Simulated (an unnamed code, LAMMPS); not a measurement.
# Gaps and forces of glassy Na2MgSi3O8 (182 atoms) up the ladder of functionals, part 3 of 4

Wanted: a ladder of functionals for glassy Na2MgSi3O8 (182 atoms) at one geometry.

unnamed code; Kohn-Sham DFT, PBE, PAW (set soft_2), plane waves.

The cell: 13 Mg, 26 Na, 104 O and 39 Si. The quench rate of 20 K/ps is many orders above laboratory rates. The starting topology of bonds comes from the classical model. Sampling is at Γ alone, for a cell whose shortest periodic width is 13 Å.

So far. Step 6 (Functional LDA): Forces differ from the reference by 165 meV/Å r.m.s., 13 % of their size; the pressure by -6.8 GPa and the gap by -0.11 eV. Step 7 (Functional HSE06, support functions): Forces differ from the reference by 178 meV/Å r.m.s., 14 % of their size; the pressure by -4.3 GPa and the gap by +1.5 eV. The two runs also began from different starting densities, which bears on cycles and time. Against plane waves with the same functional the forces differ by 0.69 meV/Å r.m.s.

### 8. Functional PBE0

PBE0 mixes in a quarter of exact exchange at all ranges.

This step: Kohn-Sham DFT, PBE0, PAW (set soft_2), plane waves (unnamed code).

input.yaml

```yaml
crystal:
  lattice:
    - [13.3247, 0.0, 0.0]
    - [0.0, 13.3247, 0.0]
    - [0.0, 0.0, 13.3247]
  atoms:
    [... the 182 atom lines of step 3 ...]
kpoints:
  mp_grid: { grid: [1, 1, 1] }
hamiltonian:
  xc: pbe0
scf:
  occupations: { method: fermi_dirac, width: 0.05 }
output:
  forces: true
  stress: true
  populations: true
  dos:
    method: { smearing: { sigma: 0.08 } }
    de: 0.1
    projected: { site_lists: { Mg: [Mg], Na: [Na], O: [O], Si: [Si] } }
  eigenvalues: true
```

Run with:

```bash
$ dft run input.yaml --threads 5 --pin off --max-ram 81920MiB --backend cuda --events-out ev --progress --plain --runs-dir out
```

Numbers of over 12 decimals in the logs are rounded to 6 here.

The log of the run:

```text
[...]
GPU FFT provider: cuFFT
GPU libraries: cuBLAS 13.8.2, cuFFT 12.4.0, cuSOLVER 12.3.4
Crystal: 182 atoms, lattice volume = 2365.769 Å³
Basis set: ecut = 420 eV, 46297 PW (Γ), exchange–correlation on 180×180×180 points (8 copies of the dense FFT grid, shifted against one another)
Bands: 754, of which v1, the nominal top of the filled ones, is band 572 counted from 1 (571 counted from 0)
Symmetry: 1 space group operations
[...]
k-points: 1
[...]
GPU buffer pool allocated for 729000 grid points (all kernels)
[...]
SCF iter   1: F=—  HF=-147646.835808 eV  |F-HF|=—  |Δ(HF+E_count)|=         —  Δρ=2.23e-3  dr2=2.69e-1  ethr=1.77e-3  ⟨swp⟩=20.0  Hψ=4672  notcnv=0  reapply=1
[...]
SCF iter   4: F=—  HF=-147646.798847 eV  |F-HF|=—  |Δ(HF+E_count)|=   4.86e-3  Δρ=3.44e-4  dr2=2.02e-3  ethr=6.34e-7  ⟨swp⟩=6.0  Hψ=1672  notcnv=0  defer=6
SCF iter   5: F=-147646.799510 eV  HF=-147646.799450 eV  |F-HF|=6.01e-5  |Δ(HF+E_count)|=   6.03e-4  Δρ=1.03e-4  dr2=1.56e-4  ethr=1.77e-7  ⟨swp⟩=6.0  Hψ=1577  notcnv=0  defer=3
SCF 1 stopped early in 5 iterations: F = -147646.799510 eV  dr2 = 1.56e-4
[...]
GPU FFT provider: cuFFT
GPU libraries: cuBLAS 13.8.2, cuFFT 12.4.0, cuSOLVER 12.3.4
[...]
GPU buffer pool allocated for 729000 grid points (all kernels)
[...]
Exchange kernel: α = 0.2500, full range, Wigner–Seitz truncation, v(0) = 6084.9604 eV·Å³, q-mesh 1×1×1, nearest image of the exchange supercell L = 13.32 Å, pair-density grid 72×72×72, without the augmentation charges, whose exchange is taken in its separable form (sized by the pseudopotential files, [...]
Frozen-core exchange: fock
SCF iter   1: F=—  HF=-147685.316821 eV  |F-HF|=—  |Δ(HF+E_count)|=         —  Δρ=6.90e-3  dr2=9.40e-1  ethr=1.36e-7  ⟨swp⟩=20.0  Hψ=5247  notcnv=0  reapply=1
[...]
SCF iter   6: F=—  HF=-147685.387024 eV  |F-HF|=—  |Δ(HF+E_count)|=   7.25e-4  Δρ=1.70e-4  dr2=7.67e-4  ethr=1.20e-7  ⟨swp⟩=4.0  Hψ=1807  notcnv=0
SCF iter   7: F=-147685.386824 eV  HF=-147685.386842 eV  |F-HF|=1.76e-5  |Δ(HF+E_count)|=   1.82e-4  Δρ=3.48e-5  dr2=4.22e-5  ethr=5.43e-8  ⟨swp⟩=4.0  Hψ=1483  notcnv=0
SCF 2 stopped early in 7 iterations: F = -147685.386824 eV  dr2 = 4.22e-5
[...]
hybrid outer 1: dexx = +4.524e-1 eV, tail = 5.84e-4 eV
GPU FFT provider: cuFFT
GPU libraries: cuBLAS 13.8.2, cuFFT 12.4.0, cuSOLVER 12.3.4
GPU buffer pool allocated for 729000 grid points (all kernels)
[...]
Frozen-core exchange: fock
SCF iter   1: F=—  HF=-147685.382992 eV  |F-HF|=—  |Δ(HF+E_count)|=         —  Δρ=3.67e-5  dr2=1.86e-5  ethr=2.55e-7  ⟨swp⟩=15.0  Hψ=2874  notcnv=0  reapply=1
[...]
SCF iter   5: F=—  HF=-147685.383000 eV  |F-HF|=—  |Δ(HF+E_count)|=   5.15e-8  Δρ=1.30e-6  dr2=3.71e-8  ethr=1.83e-11  ⟨swp⟩=6.0  Hψ=1598  notcnv=0  defer=5
SCF iter   6: F=-147685.383000 eV  HF=-147685.383000 eV  |F-HF|=5.82e-10  |Δ(HF+E_count)|=   1.08e-8  Δρ=2.69e-7  dr2=1.74e-9  ethr=1.29e-11 (applied; sched 2.93e-12)  ⟨swp⟩=4.0  Hψ=1354  notcnv=0  defer=4
SCF 3 converged in 6 iterations: F = -147685.383000 eV  dr2 = 1.74e-9
[...]
GPU FFT provider: cuFFT
GPU libraries: cuBLAS 13.8.2, cuFFT 12.4.0, cuSOLVER 12.3.4
GPU buffer pool allocated for 729000 grid points (all kernels)
[...]
Frozen-core exchange: fock
SCF iter   1: F=—  HF=-147685.383000 eV  |F-HF|=—  |Δ(HF+E_count)|=         —  Δρ=1.04e-6  dr2=8.58e-9  ethr=3.89e-11  ⟨swp⟩=20.0  Hψ=3269  notcnv=15  reapply=1
[...]
SCF iter   2: F=-147685.383000 eV  HF=-147685.383000 eV  |F-HF|=2.91e-10  |Δ(HF+E_count)|=   1.66e-9  Δρ=2.78e-7  dr2=6.67e-10  ethr=2.25e-11 (applied; sched 1.00e-12)  ⟨swp⟩=2.0  Hψ=1330  notcnv=0
SCF 4 converged in 2 iterations: F = -147685.383000 eV  dr2 = 6.67e-10
[...]
Free energy (F): -147685.383000 eV
Frozen-core exchange: fock
[...]
Internal energy: -147685.383000 eV  (E = F + TS)
E sigma→0 (E₀):  -147685.383000 eV
Fermi energy:    5.762514 eV
[...]
Σ components = -147685.383000   (vs F -147685.383000, Δ=-2.91e-11)
--- Forces (eV/Å), atoms counted from 1 ---
  atom   1  Mg     0.82915190    -0.17560801     0.85528950
  atom   2  Mg    -1.01555497     0.36335335    -0.34829176
  atom   3  Mg    -0.22528683     0.61661901    -0.94576381
  atom   4  Mg     1.03721300    -0.77440769     1.99817594
[...]
atom 182  Si    -2.07837009     2.45759193    -0.16100994
  max |Σ_I F_I| component: 2.01e-4 eV/Å
--- Stress (GPa, compression-positive) ---
        0.696894      -0.939458       0.136520
       -0.939460       0.086677       0.149114
        0.136520       0.149115       0.864785
  P = ⅓ Tr σ = 0.5495 GPa (5.495 kbar)
--- Band table (eV) ---
[...]
--- Löwdin populations: 182 sites ---
  site symbol       q [e]
     0     Mg      8.3563
     1     Mg      8.3377
     2     Mg      8.3815
[...]
181     Si      2.2238
  spilling = 0.010017 (of n_electrons = 1144.000000)
```

Elapsed: 1.8 min, on 1 × NVIDIA H100 80GB HBM3 with 5 threads of AMD EPYC 7R13 (Zen 3), shared host; peak memory 9.1 GiB.

That memory is the host's; the program planned up to 9 GiB on the GPU.

Forces differ from the reference by 181 meV/Å r.m.s., 14 % of their size; the pressure by -4.4 GPa and the gap by +2.3 eV.

### 9. Functional PBEsol

PBEsol restores the gradient expansion of exchange for slowly varying densities and usually gives shorter bonds in solids than PBE.

This step: Kohn-Sham DFT, PBEsol, PAW (set soft_2), plane waves (unnamed code).

input.yaml: that of step 8 with these lines changed.

```diff
@@ -10,3 +10,3 @@
 hamiltonian:
-  xc: pbe0
+  xc: pbesol
 scf:
```

The log of the run:

```text
[...]
GPU FFT provider: cuFFT
GPU libraries: cuBLAS 13.8.2, cuFFT 12.4.0, cuSOLVER 12.3.4
Crystal: 182 atoms, lattice volume = 2365.769 Å³
Basis set: ecut = 420 eV, 46297 PW (Γ), exchange–correlation on 180×180×180 points (8 copies of the dense FFT grid, shifted against one another)
Bands: 754, of which v1, the nominal top of the filled ones, is band 572 counted from 1 (571 counted from 0)
Symmetry: 1 space group operations
[...]
k-points: 1
[...]
GPU buffer pool allocated for 729000 grid points (all kernels)
[...]
SCF iter   1: F=—  HF=-145979.003260 eV  |F-HF|=—  |Δ(HF+E_count)|=         —  Δρ=1.13e-2  dr2=2.51e0  ethr=1.77e-3  ⟨swp⟩=5.0  Hψ=2886  notcnv=0  defer=164
[...]
SCF iter  10: F=—  HF=-145978.263776 eV  |F-HF|=—  |Δ(HF+E_count)|=   1.65e-6  Δρ=2.37e-6  dr2=1.64e-7  ethr=1.26e-10  ⟨swp⟩=2.0  Hψ=1070  notcnv=0  defer=175
SCF iter  11: F=-145978.263776 eV  HF=-145978.263776 eV  |F-HF|=3.38e-8  |Δ(HF+E_count)|=   2.51e-7  Δρ=1.38e-6  dr2=4.51e-8  ethr=8.74e-12  ⟨swp⟩=16.0  Hψ=4649  notcnv=0
SCF 1 converged in 11 iterations: F = -145978.263776 eV  dr2 = 4.51e-8
[...]
SCF converged after 11 iterations
Free energy (F): -145978.263776 eV
[...]
Internal energy: -145978.263776 eV  (E = F + TS)
E sigma→0 (E₀):  -145978.263776 eV
Entropy (-TS):   -0.000000 eV (-0.000 meV/atom)
Fermi energy:    6.047134 eV
[...]
Σ components = -145978.263776   (vs F -145978.263776, Δ=0.00e0)
--- Forces (eV/Å), atoms counted from 1 ---
  atom   1  Mg     0.78961451    -0.21565493     0.79131128
  atom   2  Mg    -0.99719542     0.32878641    -0.29956255
  atom   3  Mg    -0.19221552     0.56426911    -0.85074139
  atom   4  Mg     0.96261984    -0.62757394     1.93079715
[...]
atom 182  Si    -2.05462614     2.38727887    -0.20348336
  max |Σ_I F_I| component: 1.17e-4 eV/Å
--- Stress (GPa, compression-positive) ---
        2.457469      -0.914800       0.116104
       -0.914800       1.834499       0.099784
        0.116104       0.099784       2.664547
  P = ⅓ Tr σ = 2.3188 GPa (23.188 kbar)
--- Band table (eV) ---
[...]
--- Löwdin populations: 182 sites ---
  site symbol       q [e]
     0     Mg      8.3906
     1     Mg      8.3710
     2     Mg      8.4149
[...]
181     Si      2.3151
  spilling = 0.010167 (of n_electrons = 1144.000000)
```

Wall time 3.3 s (1 × NVIDIA H100 80GB HBM3 with 5 threads); peak memory 1.4 GiB.

That memory is the host's; the program planned up to 6.9 GiB on the GPU.

Forces differ from the reference by 57 meV/Å r.m.s., 4.4 % of their size; the pressure by -2.6 GPa and the gap by -0.015 eV.

### 10. Functional B3LYP

B3LYP mixes in a fifth of exact exchange at all ranges, with LYP correlation.

This step: Kohn-Sham DFT, B3LYP, PAW (set soft_2), plane waves (unnamed code).

input.yaml: that of step 9 with these lines changed.

```diff
@@ -10,3 +10,3 @@
 hamiltonian:
-  xc: pbesol
+  xc: b3lyp
 scf:
```

The log of the run:

```text
[...]
GPU FFT provider: cuFFT
GPU libraries: cuBLAS 13.8.2, cuFFT 12.4.0, cuSOLVER 12.3.4
Crystal: 182 atoms, lattice volume = 2365.769 Å³
Basis set: ecut = 420 eV, 46297 PW (Γ), exchange–correlation on 180×180×180 points (8 copies of the dense FFT grid, shifted against one another)
Bands: 754, of which v1, the nominal top of the filled ones, is band 572 counted from 1 (571 counted from 0)
Symmetry: 1 space group operations
[...]
k-points: 1
[...]
GPU buffer pool allocated for 729000 grid points (all kernels)
[...]
SCF iter   1: F=—  HF=-148110.299274 eV  |F-HF|=—  |Δ(HF+E_count)|=         —  Δρ=1.34e-2  dr2=2.84e0  ethr=1.77e-3  ⟨swp⟩=19.0  Hψ=4658  notcnv=0  reapply=1
[...]
SCF iter   5: F=—  HF=-148109.450975 eV  |F-HF|=—  |Δ(HF+E_count)|=   3.52e-4  Δρ=1.74e-4  dr2=5.38e-4  ethr=5.76e-7  ⟨swp⟩=6.0  Hψ=1507  notcnv=0  defer=2
SCF iter   6: F=-148109.451021 eV  HF=-148109.451021 eV  |F-HF|=2.27e-7  |Δ(HF+E_count)|=   4.52e-5  Δρ=7.13e-5  dr2=7.51e-5  ethr=4.70e-8  ⟨swp⟩=5.0  Hψ=1624  notcnv=0  defer=3
SCF 1 stopped early in 6 iterations: F = -148109.451021 eV  dr2 = 7.51e-5
[...]
GPU FFT provider: cuFFT
GPU libraries: cuBLAS 13.8.2, cuFFT 12.4.0, cuSOLVER 12.3.4
[...]
GPU buffer pool allocated for 729000 grid points (all kernels)
[...]
Frozen-core exchange: fock
SCF iter   1: F=—  HF=-148182.073740 eV  |F-HF|=—  |Δ(HF+E_count)|=         —  Δρ=5.65e-3  dr2=6.65e-1  ethr=6.56e-8  ⟨swp⟩=20.0  Hψ=5531  notcnv=0  reapply=1
[...]
SCF iter   6: F=—  HF=-148182.035108 eV  |F-HF|=—  |Δ(HF+E_count)|=   2.10e-3  Δρ=1.41e-4  dr2=4.09e-4  ethr=1.01e-8  ⟨swp⟩=7.0  Hψ=2432  notcnv=0
SCF iter   7: F=-148182.034989 eV  HF=-148182.035002 eV  |F-HF|=1.30e-5  |Δ(HF+E_count)|=   1.06e-4  Δρ=3.05e-5  dr2=2.14e-5  ethr=1.01e-8  ⟨swp⟩=5.0  Hψ=1786  notcnv=0
SCF 2 stopped early in 7 iterations: F = -148182.034989 eV  dr2 = 2.14e-5
[...]
hybrid outer 1: dexx = +2.241e-1 eV, tail = 2.41e-4 eV
GPU FFT provider: cuFFT
GPU libraries: cuBLAS 13.8.2, cuFFT 12.4.0, cuSOLVER 12.3.4
GPU buffer pool allocated for 729000 grid points (all kernels)
[...]
Frozen-core exchange: fock
SCF iter   1: F=—  HF=-148182.033232 eV  |F-HF|=—  |Δ(HF+E_count)|=         —  Δρ=2.30e-5  dr2=7.40e-6  ethr=1.05e-7  ⟨swp⟩=15.0  Hψ=2834  notcnv=0  reapply=1
[...]
SCF iter   5: F=-148182.033233 eV  HF=-148182.033233 eV  |F-HF|=2.27e-9  |Δ(HF+E_count)|=   3.32e-9  Δρ=5.21e-7  dr2=6.23e-9  ethr=1.30e-11 (applied; sched 1.64e-12)  ⟨swp⟩=5.0  Hψ=1413  notcnv=0  defer=12
SCF 3 converged in 5 iterations: F = -148182.033233 eV  dr2 = 6.23e-9
[...]
Free energy (F): -148182.033234 eV
Frozen-core exchange: fock
[...]
Internal energy: -148182.033234 eV  (E = F + TS)
E sigma→0 (E₀):  -148182.033234 eV
Fermi energy:    5.929534 eV
[...]
Σ components = -148182.033234   (vs F -148182.033234, Δ=0.00e0)
--- Forces (eV/Å), atoms counted from 1 ---
  atom   1  Mg     0.81709962    -0.17437383     0.81392141
  atom   2  Mg    -0.96873598     0.37993209    -0.37000558
  atom   3  Mg    -0.25869565     0.56993967    -0.95833126
  atom   4  Mg     1.03054523    -0.80933630     1.97048224
[...]
atom 182  Si    -2.04872900     2.36442425    -0.18521155
  max |Σ_I F_I| component: 3.47e-4 eV/Å
--- Stress (GPa, compression-positive) ---
        2.121160      -0.963722       0.138036
       -0.963720       1.572827       0.143720
        0.138035       0.143718       2.292839
  P = ⅓ Tr σ = 1.9956 GPa (19.956 kbar)
--- Band table (eV) ---
[...]
--- Löwdin populations: 182 sites ---
  site symbol       q [e]
     0     Mg      8.3611
     1     Mg      8.3430
     2     Mg      8.3827
[...]
181     Si      2.2156
  spilling = 0.009822 (of n_electrons = 1144.000000)
```

Run time: 1.8 min. Hardware: 1 × NVIDIA H100 80GB HBM3 with 5 threads; peak memory 9 GiB; 7 min of CPU time.

That memory is the host's; the program planned up to 9 GiB on the GPU.

Forces differ from the reference by 159 meV/Å r.m.s., 12 % of their size; the pressure by -2.9 GPa and the gap by +1.9 eV.

### 11. Functional PBE0, support functions

PBE0 mixes in a quarter of exact exchange at all ranges. Besides, the program derives a nominal cutoff of 464 eV for this run, against the reference's 420 and the basis becomes support functions.

This step: Kohn-Sham DFT, PBE0, PAW (set soft_2), localised support functions (medium) (unnamed code).

input.yaml, the sections that differ from step 10:

```yaml
hamiltonian:
  xc: pbe0
scf:
  occupations: { method: fermi_dirac, width: 0.05 }
  eigensolver: { kind: { support_functions: { accuracy: medium } } }
  max_iter: 150
output:
  forces: true
  stress: true
  populations: true
  dos:
    method: { smearing: { sigma: 0.08 } }
    de: 0.1
    projected: { site_lists: { Mg: [Mg], Na: [Na], O: [O], Si: [Si] } }
# crystal, kpoints: as in step 10
```

The log of the run:

```text
[...]
GPU FFT provider: cuFFT
GPU libraries: cuBLAS 13.8.2, cuFFT 12.4.0, cuSOLVER 12.3.4
Crystal: 182 atoms, lattice volume = 2365.769 Å³
Basis set: ecut = 464 eV, 53715 PW (Γ), exchange–correlation on 240×240×240 points (8 copies of the dense FFT grid, shifted against one another)
Bands: 687, of which v1, the nominal top of the filled ones, is band 572 counted from 1 (571 counted from 0)
Symmetry: 1 space group operations
k-points: 1
[...]
GPU buffer pool allocated for 1728000 grid points (all kernels)
[...]
Frozen-core exchange: fock
SCF iter   1: F=—  HF=-147709.341753 eV  |F-HF|=—  |Δ(HF+E_count)|=         —  Δρ=1.16e-1  dr2=3.26e2  ethr=1.00e-1
[...]
SCF iter  14: F=—  HF=-147686.129915 eV  |F-HF|=—  |Δ(HF+E_count)|=   3.04e-3  Δρ=5.38e-6  dr2=6.31e-7  ethr=2.42e-10  κ⁻¹=2.9e-6(r=8)
SCF iter  15: F=-147686.129944 eV  HF=-147686.129944 eV  |F-HF|=1.11e-8  |Δ(HF+E_count)|=   2.85e-5  Δρ=1.60e-6  dr2=1.14e-7  ethr=5.51e-11
[...]
SCF 1 converged in 15 iterations: F = -147686.153261 eV  dr2 = 1.14e-7
[...]
SCF converged after 15 iterations
[...]
Free energy (F): -147686.153261 eV
Frozen-core exchange: fock
[...]
Internal energy: -147686.153261 eV  (E = F + TS)
E sigma→0 (E₀):  -147686.153261 eV
Fermi energy:    5.762427 eV
[...]
Σ components = -147686.153261   (vs F -147686.153261, Δ=0.00e0)
--- Forces (eV/Å), atoms counted from 1 ---
  atom   1  Mg     0.82911761    -0.17494285     0.85485809
  atom   2  Mg    -1.01507742     0.36327227    -0.34794740
  atom   3  Mg    -0.22513694     0.61736743    -0.94611266
  atom   4  Mg     1.03775783    -0.77558888     1.99750707
[...]
atom 182  Si    -2.07931476     2.45859724    -0.16099140
  max |Σ_I F_I| component: 1.13e-3 eV/Å
--- Stress (GPa, compression-positive) ---
        0.685645      -0.939823       0.137029
       -0.939825       0.074474       0.149259
        0.137029       0.149260       0.853619
  P = ⅓ Tr σ = 0.5379 GPa (5.379 kbar)
--- Band table (eV) ---
[...]
--- Löwdin populations: 182 sites ---
  site symbol       q [e]
     0     Mg      8.3564
     1     Mg      8.3378
     2     Mg      8.3816
[...]
181     Si      2.2242
  spilling = 0.010051 (of n_electrons = 1144.000000)
```

Elapsed: 3.1 min, on 1 × NVIDIA H100 80GB HBM3 with 5 threads; peak memory 4 GiB.

That memory is the host's; the program planned up to 34.9 GiB on the GPU.

Keys that differ from the reference: hamiltonian.xc = "pbe0", support_functions.accuracy = "medium" and scf.max_iter = 150.

Forces differ from the reference by 181 meV/Å r.m.s., 14 % of their size; the pressure by -4.4 GPa and the gap by +2.3 eV. The two runs also began from different starting densities, which bears on cycles and time. Against plane waves with the same functional the forces differ by 0.69 meV/Å r.m.s.

### 12. Another setting: basis.ecutwfc = "600 eV"

Changed here: basis.ecutwfc = "600 eV".

This step: Kohn-Sham DFT, PBE, PAW (set soft_2), plane waves (unnamed code).

input.yaml, the sections that differ from step 11:

```yaml
hamiltonian:
  xc: pbe
scf:
  occupations: { method: fermi_dirac, width: 0.05 }
output:
  forces: true
  stress: true
  populations: true
  dos:
    method: { smearing: { sigma: 0.08 } }
    de: 0.1
    projected: { site_lists: { Mg: [Mg], Na: [Na], O: [O], Si: [Si] } }
  eigenvalues: true
basis:
  ecutwfc: "600 eV"
# crystal, kpoints: as in step 11
```

The log of the run:

```text
[...]
GPU FFT provider: cuFFT
GPU libraries: cuBLAS 13.8.2, cuFFT 12.4.0, cuSOLVER 12.3.4
Crystal: 182 atoms, lattice volume = 2365.769 Å³
Basis set: ecut = 600 eV, 78997 PW (Γ), exchange–correlation on 216×216×216 points (8 copies of the dense FFT grid, shifted against one another)
Bands: 754, of which v1, the nominal top of the filled ones, is band 572 counted from 1 (571 counted from 0)
Symmetry: 1 space group operations
[...]
k-points: 1
[...]
GPU buffer pool allocated for 1259712 grid points (all kernels)
[...]
SCF iter   1: F=—  HF=-147647.480800 eV  |F-HF|=—  |Δ(HF+E_count)|=         —  Δρ=2.37e-3  dr2=2.72e-1  ethr=1.77e-3  ⟨swp⟩=5.0  Hψ=2888  notcnv=0  defer=165
[...]
SCF iter  10: F=—  HF=-147647.420321 eV  |F-HF|=—  |Δ(HF+E_count)|=   3.38e-7  Δρ=2.10e-6  dr2=1.02e-7  ethr=8.74e-12  ⟨swp⟩=15.0  Hψ=4642  notcnv=0
SCF iter  11: F=-147647.420321 eV  HF=-147647.420321 eV  |F-HF|=9.08e-9  |Δ(HF+E_count)|=   4.95e-8  Δρ=7.32e-7  dr2=1.37e-8  ethr=8.74e-12  ⟨swp⟩=5.0  Hψ=2588  notcnv=0
SCF 1 converged in 11 iterations: F = -147647.420321 eV  dr2 = 1.37e-8
[...]
SCF converged after 11 iterations
Free energy (F): -147647.420321 eV
[...]
Internal energy: -147647.420321 eV  (E = F + TS)
E sigma→0 (E₀):  -147647.420321 eV
Entropy (-TS):   -0.000000 eV (-0.000 meV/atom)
Fermi energy:    6.196565 eV
[...]
Σ components = -147647.420321   (vs F -147647.420321, Δ=0.00e0)
--- Forces (eV/Å), atoms counted from 1 ---
  atom   1  Mg     0.79443141    -0.24010749     0.75374606
  atom   2  Mg    -1.00328441     0.33635102    -0.30570570
  atom   3  Mg    -0.20007657     0.53874616    -0.84809423
  atom   4  Mg     0.96585934    -0.60851808     1.94899896
[...]
atom 182  Si    -2.05603736     2.35893355    -0.22384754
  max |Σ_I F_I| component: 8.15e-5 eV/Å
--- Stress (GPa, compression-positive) ---
        5.073246      -0.934187       0.094786
       -0.934188       4.487085       0.078485
        0.094786       0.078486       5.280720
  P = ⅓ Tr σ = 4.9470 GPa (49.470 kbar)
--- Band table (eV) ---
[...]
--- Löwdin populations: 182 sites ---
  site symbol       q [e]
     0     Mg      8.3848
     1     Mg      8.3646
     2     Mg      8.4071
[...]
181     Si      2.2888
  spilling = 0.009977 (of n_electrons = 1144.000000)
```

The job ended after 5.9 s (1 × NVIDIA H100 80GB HBM3 with 5 threads; peak memory 1.8 GiB).

That memory is the host's; the program planned up to 9.7 GiB on the GPU.

Forces differ from the reference by 0.46 meV/Å r.m.s., 0.035 % of their size; the energy by -3.3 meV/atom.

### 13. What each setting buys

Differences are against the plane-wave reference (Kohn-Sham DFT, PBE, PAW (set soft_2), plane waves), whose r.m.s. force component is 1.31 eV/Å. Energies are set beside the reference only for runs with its functional, potentials and electron count. Times are for 1 × NVIDIA H100 80GB HBM3 with 5 threads of AMD EPYC 7R13 (Zen 3), shared host. The reference's time includes grids, which some other runs skip.

```csv
run,"Δ force, r.m.s. (meV/Å)",share of r.m.s. force (%),Δ energy (meV/atom),Δ pressure (GPa),Δ gap (eV),cycles,time,host memory (GiB),planned on the GPU (GiB)
reference,-,-,-,-,-,10,3.5 s,1.4,6.9
functional HSE06,177,13.6,-,-4.30,1.53,19,1.9 min,9.1,9
functional r2SCAN (500 eV),140,10.7,-,-4.42,0.500,10,4.6 s,1.7,8.3
functional LDA,165,12.7,-,-6.77,-0.108,11,3.1 s,1.4,6.9
"functional HSE06, support functions",178,13.6,-,-4.31,1.53,15,31 s,3.6,17
functional PBE0,181,13.9,-,-4.39,2.29,20,1.8 min,9.1,9
functional PBEsol,57.3,4.39,-,-2.62,-0.0154,11,3.3 s,1.4,6.9
functional B3LYP,159,12.2,-,-2.94,1.86,18,1.8 min,9.0,9
"functional PBE0, support functions",181,13.9,-,-4.40,2.29,15,3.1 min,4,35
basis.ecutwfc = "600 eV",0.46,0.0352,-3.33,0.0065,8.0e-4,11,5.9 s,1.8,9.7
```

(Part 3 of 4 ends here.)

[Logs are printed without paths, hosts, clocks, repeated set-up lines and the standing remarks that a program may print on its own settings, such as how far it seeks lower states.]

[Hosts, paths, dates, database ids (printed as entryN), source tags and the programs' standing remarks are cut or masked in the printed files.]
